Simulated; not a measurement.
# Simulated STM of Rh(110)-(1x3) missing row, part 3 of 3

Wanted: filled- and empty-state images of Rh(110)-(1x3) missing row.

Plane-wave DFT, LDA, built-in PAW (the session's first sound run).

So far, work function, upper face (eV): step 2 (relaxing the slab) 5.10.

## 3. Band densities for the images (continued)

Level of this step: plane-wave DFT, LDA, built-in PAW; Tersoff-Hamann images.

Band density in the ca plane at fractional y = 0.000, with atoms of Rh within 0.2 Å of it.

Values in units of 1e-1 Å⁻³, 13 rows by 16 columns, each cell a mean:
```
0.0 0.0 0.0 0.0 0.2 4.0 5.7 0.3 3.1 0.9 2.9 4.8 0.5 0.0 0.0 0.0
0.0 0.0 0.0 0.0 0.1 0.4 0.3 0.2 0.2 0.2 0.2 0.4 0.1 0.0 0.0 0.0
0.0 0.0 0.0 0.0 0.1 0.3 0.2 0.2 0.2 0.2 0.2 0.1 0.0 0.0 0.0 0.0
0.0 0.0 0.0 0.0 0.2 3.2 4.8 0.3 2.8 1.0 0.1 0.0 0.0 0.0 0.0 0.0
0.0 0.0 0.0 0.0 0.3 5.3 8.6 0.5 4.9 2.0 0.1 0.0 0.0 0.0 0.0 0.0
0.0 0.0 0.0 0.0 0.1 0.8 0.9 0.1 0.7 0.3 0.2 0.1 0.0 0.0 0.0 0.0
0.0 0.0 0.0 0.0 0.1 0.2 0.1 0.2 0.1 0.2 0.2 0.2 0.1 0.0 0.0 0.0
0.0 0.0 0.0 0.0 0.1 1.7 2.0 0.2 1.3 0.4 0.9 2.0 0.3 0.0 0.0 0.0
0.0 0.0 0.0 0.0 0.2 5.3 9.1 0.5 4.5 1.0 4.7 7.2 0.6 0.0 0.0 0.0
0.0 0.0 0.0 0.0 0.1 2.2 2.9 0.2 1.9 0.5 1.3 2.3 0.3 0.0 0.0 0.0
0.0 0.0 0.0 0.0 0.0 0.2 0.1 0.2 0.1 0.2 0.2 0.2 0.1 0.0 0.0 0.0
0.0 0.0 0.0 0.0 0.1 0.7 0.6 0.2 0.5 0.2 0.3 0.6 0.2 0.0 0.0 0.0
0.0 0.0 0.0 0.0 0.2 4.4 7.5 0.5 4.1 0.8 3.8 5.9 0.6 0.0 0.0 0.0
```
Columns run along c (16.0 Å, from fractional 0.12 to 0.83 of the cell), rows up along a (11.4 Å). Atoms in or near the plane, at fractional coordinates: Rh at (0.38, 0.00), Rh at (0.38, 0.33), Rh at (0.38, 0.67), Rh at (0.49, 0.00), Rh at (0.49, 0.33), Rh at (0.50, 0.67), Rh at (0.61, 0.00), Rh at (0.61, 0.33).

Band density in the ca plane at fractional y = 0.000, with atoms of Rh within 0.2 Å of it.

Ten steps, logarithmic in the rise over the least value, from '0' (0.0 Å⁻³) to '9' (2.2 Å⁻³), each cell a mean:
```
00000000000013689974236886336898742100000000
00000000000012467753125654224666532100000000
00000000000001233321122222222233221000000000
00000000000001111112222112222221110000000000
00000000000001122212222112233221100000000000
00000000000012345432123443332211000000000000
00000000000013578863125775432110000000000000
00000000000013689984247887532100000000000000
00000000000013689974136886532110000000000000
00000000000012467753124665332210000000000000
00000000000001233322222232233211000000000000
00000000000001111112222112233221100000000000
00000000000001122211222112222222210000000000
00000000000012345431123332112444321000000000
00000000000013578863236775225787642100000000
00000000000013689985336885336899752100000000
00000000000013689974247885236898752100000000
00000000000012467753135664213566532100000000
00000000000001233321122222211233221000000000
00000000000000111112221111222111110000000000
00000000000001122211222111222122110000000000
00000000000012345431123443212344321000000000
00000000000013578863236775224787642100000000
00000000000013689985346884236899752100000000
```
Columns run along c (16.0 Å, from fractional 0.12 to 0.83 of the cell), rows up along a (11.4 Å). Atoms in or near the plane, at fractional coordinates: Rh at (0.38, 0.00), Rh at (0.38, 0.33), Rh at (0.38, 0.67), Rh at (0.49, 0.00), Rh at (0.49, 0.33), Rh at (0.50, 0.67), Rh at (0.61, 0.00), Rh at (0.61, 0.33).

By hand: a state at energy E under a flat barrier decays with κ = 0.512 √(barrier in eV) Å⁻¹. For the window at +0.3 V the mean barrier is 5.11 − (+0.15) = 4.96 eV, so κ = 1.14 Å⁻¹ for states at the zone centre; the fit gives 1.27 Å⁻¹. It is larger, as for states with momentum along the surface, which decay faster.

Over the biases and setpoints the corrugation runs from 0.99 to 1.5 Å.

## 4. A changed input

A run with a changed input: it repeats the earlier run that gave the images with kpoints.mp_grid.grid from [6, 22, 1] to [2, 6, 1]; its output block differs too.

input.yaml reads:

```yaml
crystal:
  lattice:
    - [11.4, 0.0, 0.0]
    - [0.0, 2.6870057685, 0.0]
    - [0.0, 0.0, 22.374011537]
  atoms:
    - { symbol: Rh, position: [1.7e-09, 0.0, 0.3799050513] }
    - { symbol: Rh, position: [0.3333333317, 0.0, 0.3799050513] }
    - { symbol: Rh, position: [0.6666666667, 0.0, 0.3799050513] }
    - { symbol: Rh, position: [0.1666666667, 0.5, 0.4399525256] }
    - { symbol: Rh, position: [0.5000000017, 0.5, 0.4399525256] }
    - { symbol: Rh, position: [0.8333333317, 0.5, 0.4399525256] }
    - { symbol: Rh, position: [0.0015040341, 0.0, 0.4943484111] }
    - { symbol: Rh, position: [0.3318292992, 0.0, 0.4943484111] }
    - { symbol: Rh, position: [0.6666666667, 0.0, 0.4985857256] }
    - { symbol: Rh, position: [0.1666666667, 0.5, 0.5589929715] }
    - { symbol: Rh, position: [0.497737324, 0.5, 0.554722727] }
    - { symbol: Rh, position: [0.8355960093, 0.5, 0.554722727] }
    - { symbol: Rh, position: [-0.0014090002, 0.0, 0.6076124131] }
    - { symbol: Rh, position: [0.3347423335, 0.0, 0.6076124131] }
kpoints:
  mp_grid: { grid: [2, 6, 1] }
hamiltonian:
  xc: lda
scf:
  occupations: { method: fermi_dirac, width: 0.05 }
  convergence: { dr2_threshold: 1.0e-09 }
  n_extra_bands: 28
efield:
  axis: 3
  dipole_correction: true
  ramp_position: 0.97
  ramp_width: 0.06
output:
  band_densities: [{ e_range: [-1.0, 0] }, { e_range: [0, 1.0] }]
  write_potential: true
  write_density: true
  volumetric_format: npy
```

Started as:

```console
$ dft run input.yaml --threads 4 --pin off --max-ram 6144MiB --backend cpu --events-out ev --progress --plain --runs-dir out
```

Numbers of over 12 decimals in the logs are rounded to 6 here.

The program printed:

```text
[...]
Crystal: 14 atoms, lattice volume = 685.358 Å³
Basis set: ecut = 420 eV, 13465 PW (Γ)
Bands: 147, of which v1, the nominal top of the filled ones, is band 119 counted from 1 (118 counted from 0)
Symmetry: 4 space group operations
[...]
k-points: 8 of 12
[...]
SCF iter   1: F=—  HF=-87888.719245 eV  |F-HF|=—  |Δ(HF+E_count)|=         —  Δρ=1.05e-2  dr2=1.27e0  ethr=1.77e-3  p=-0.052 e·Å  D=-1.38e-2 V/Å  ΔV_dip=0.31 eV  dr2_dipole=2.54e-1  V_vac-E_F(+/−)=4.92/4.61 eV  ⟨swp⟩=9.2  Hψ=5323  notcnv=0  defer=48
[...]
SCF iter  13: F=-87888.619956 eV  HF=-87888.619956 eV  |F-HF|=1.38e-9  |Δ(HF+E_count)|=   7.52e-9  Δρ=2.12e-7  dr2=5.20e-10  ethr=1.00e-12  p=-0.030 e·Å  D=-7.94e-3 V/Å  ΔV_dip=0.18 eV  dr2_dipole=7.53e-14  V_vac-E_F(+/−)=5.12/4.95 eV  ⟨swp⟩=19.9  Hψ=4658  notcnv=0
SCF 1 converged in 13 iterations: F = -87888.619956 eV  dr2 = 5.20e-10
[...]
SCF converged after 13 iterations
Free energy (F): -87888.619956 eV
[...]
Internal energy: -87888.379795 eV  (E = F + TS)
E sigma→0 (E₀):  -87888.499875 eV
Entropy (-TS):   -0.240161 eV (-17.154 meV/atom)
Fermi energy:    2.567902 eV
Dipole field:    D = -0.007938 V/Å  (p = -0.030065 e·Å, saw-weighted, corrected)
Work function:   Φ+ = 5.1231 eV   Φ− = 4.9454 eV
[...]
--- Band table (eV; the first three rows and the last of 8) ---
  k-point 0: bands = [... 115 lower, 2.0653, 2.1630, 2.2543, 2.3221, 2.4428, 2.5650, 2.5885, 2.6638, ... 24 higher]
  k-point 1: bands = [... 115 lower, 2.0125, 2.1223, 2.1431, 2.2475, 2.3057, 2.3220, 2.4937, 2.5055, ... 24 higher]
  k-point 2: bands = [... 115 lower, 2.3452, 2.3604, 2.5642, 2.5881, 2.6044, 2.6769, 2.7358, 2.7871, ... 24 higher]
  k-point 7: bands = [... 115 lower, 2.9613, 3.0409, 3.1612, 3.1866, 3.2441, 3.2810, 3.3449, 3.3622, ... 24 higher]
--- Band densities, each state counted as filled ---
  window                                       electrons  max residual (eV)  cut levels
  e_range: [-1, 0]                             24.666667             2.8e-6           0
  e_range: [0, 1]                              22.500000             2.1e-4           0
```

It took 47 s on 4 threads of Arm Neoverse V1, shared host; peak memory 2.2 GiB.

| quantity | this run | earlier run | difference |
| --- | --- | --- | --- |
| work function, upper face (eV) | 5.123 | 5.113 | 0.010 |
| work function, lower face (eV) | 4.945 | 4.913 | 0.032 |
| dipole along the normal (e·Å) | -0.03007 | -0.03373 | 0.0037 |
| decay constant at -1 V (Å⁻¹) | 1.289 | 1.286 | 0.0033 |
| corrugation at -1 V, setpoint from 3 Å (Å) | 1.384 | 1.411 | -0.027 |
| decay constant at +1 V (Å⁻¹) | 1.130 | 1.117 | 0.014 |

What moves beyond 0.01 in its unit (for the dipole 0.5 % and 5e-5 e·Å, for corrugations under 0.1 Å a tenth of their size): dipole along the normal (+0.00367 e·Å), work function, lower face (+0.032 eV), corrugation at -1 V, setpoint from 3 Å (-0.0275 Å), decay constant at +1 V (+0.0136 Å⁻¹) and work function, upper face (+0.0103 eV).

The change shows in the results, which are not taken further.

## 5. A changed input

An input spoilt on purpose, to show how the run answers: it repeats the earlier run that gave the images with basis.ecutwfc to 40 Ry/bohr, and scf.max_iter set to 80; its output block differs too.

input.yaml: that of step 4 with these lines changed.

```diff
@@ -21,3 +21,3 @@
 kpoints:
-  mp_grid: { grid: [2, 6, 1] }
+  mp_grid: { grid: [6, 22, 1] }
 hamiltonian:
@@ -28,2 +28,3 @@
   n_extra_bands: 28
+  max_iter: 80
 efield:
@@ -38 +39,3 @@
   volumetric_format: npy
+basis:
+  ecutwfc: "40 Ry/bohr"
```

The program printed:

```text
Error: YAML parse error: error: line 41 column 12: unknown unit factor `Ry/bohr`
  --> <input>:41:12
   |
39 |   volumetric_format: npy
40 | basis:
41 |   ecutwfc: "40 Ry/bohr"
   |            ^ unknown unit factor `Ry/bohr`
```

The job ended after 0.02 s (4 threads; peak memory 0.022 GiB).

The program refused the input before any cycle.

The program's message: “Error: YAML parse error: error: line 41 column 12: unknown unit factor `Ry/bohr`”

The fault put into the input: a cutoff in the wrong unit.

## 6. Summary of results

| Quantity | Value |
| --- | --- |
| work function | 5.11 eV |
| filled states, sample bias -0.3 V, setpoint the mean density at 3 Å | corrugation 1.3 Å, highest over Rh |
| filled states, sample bias -0.3 V, setpoint the mean density at 4.5 Å | corrugation 1.0 Å, highest over Rh |
| filled states, sample bias -1 V, setpoint the mean density at 3 Å | corrugation 1.4 Å, highest over Rh |
| filled states, sample bias -1 V, setpoint the mean density at 4.5 Å | corrugation 0.99 Å, highest over Rh |
| filled states, sample bias -2 V, setpoint the mean density at 3 Å | corrugation 1.4 Å, highest over Rh |
| filled states, sample bias -2 V, setpoint the mean density at 4.5 Å | corrugation 0.99 Å, highest 1.4 Å off the nearest upper atom (Rh) |
| empty states, sample bias +0.3 V, setpoint the mean density at 3 Å | corrugation 1.4 Å, highest over Rh |
| empty states, sample bias +0.3 V, setpoint the mean density at 4.5 Å | corrugation 1.1 Å, highest over Rh |
| empty states, sample bias +1 V, setpoint the mean density at 4.5 Å | corrugation 1.4 Å, highest over Rh |
| empty states, sample bias +2 V, setpoint the mean density at 3 Å | corrugation 1.5 Å, highest over Rh |
| empty states, sample bias +2 V, setpoint the mean density at 4.5 Å | corrugation 1.0 Å, highest over Rh |

What this shows: The bright spots lie over Rh or, by bias and height, over a site between the upper atoms in the filled states and over Rh in the empty states, with corrugations from 0.99 to 1.5 Å. Between 3 and 5 Å the density falls as exp(−2κz) with κ from 1.10 to 1.32 Å⁻¹, so the current drops by a factor of 9.0 to 14 per ångström. The Tersoff-Hamann model takes an s-wave tip and leaves out forces between tip and sample. The in-plane cell was held at the value typed in, not relaxed. Spin-orbit coupling is left out, which matters for the bands of elements this heavy.

[Logs are printed without paths, hosts, clocks, repeated set-up lines and the standing remarks that a program may print on its own settings, such as how far it seeks lower states.]

[Hosts, paths, dates, database ids (printed as entryN), source tags and the programs' standing remarks are cut or masked in the printed files.]
